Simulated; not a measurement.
The compound is RuS2 (1T sheet).

The cell holds 3 atoms: 1 Ru and 2 S. Cell: a = 3.464 Å, b = 3.464 Å, c = 29.617 Å, α = 90.0°, β = 90.0°, γ = 120.0°. Vacuum lies along c.

```
Ru S
1.0
     0.00000    2.44907    2.44907
     2.44907   -2.44907    0.00000
    17.09949   17.09949  -17.09949
Ru S
1 2
Direct
  0.00000 0.00000 0.31922
  0.33333 0.66667 0.36230
  0.66667 0.33333 0.27613
```

The structure was relaxed with PBE. The structure was generated from a model, not taken from a measurement. The runs that relaxed it are not among those shown. The program's search for lower electronic states was switched off, so nothing shows that the state found is the lowest. PAW set soft_2, made with PBE.

A constrained-RPA run (non-magnetic PBE; Ru d + anion p, bands v8 to c3, 6×6×1 mesh, medium accuracy) builds 11 functions on bands 9.4 eV wide, with 16.0 electrons in the window. The bare on-site interaction is 15.6 eV and the bare J 0.58 eV.

Question: What U and J survive the screening?

On the Ru d shell, U = 7.34 eV (47 % of the bare value), U′ = 6.43 eV, J = 0.44 eV.

The parent state is non-magnetic and the interaction static (zero frequency); U depends on the window and the orbitals, so it belongs to this model alone. A window that holds the anion p bands defines a model with explicit ligands; its U belongs to that model and is not the U of DFT+U.

Measured cost: 5.6 min on 8 threads of Arm Neoverse V1, shared host (SCF and constrained RPA, PBE, RuS2, 3 atoms, k-mesh 9×9×1, cutoff 420 eV, screening k-mesh 6×6×1).

[Paths, hosts, dates, memory and timing lines, banners, echoed tables and standing remarks are left out of the program output.]

[Logs are printed without paths, hosts, clocks, repeated set-up lines and the standing remarks that a program may print on its own settings, such as how far it seeks lower states.]

[Runs of the session that timed out or met a known fault of the program may be left out.]

[Hosts, paths, dates, database ids (printed as entryN), source tags and the programs' standing remarks are cut or masked in the printed files.]
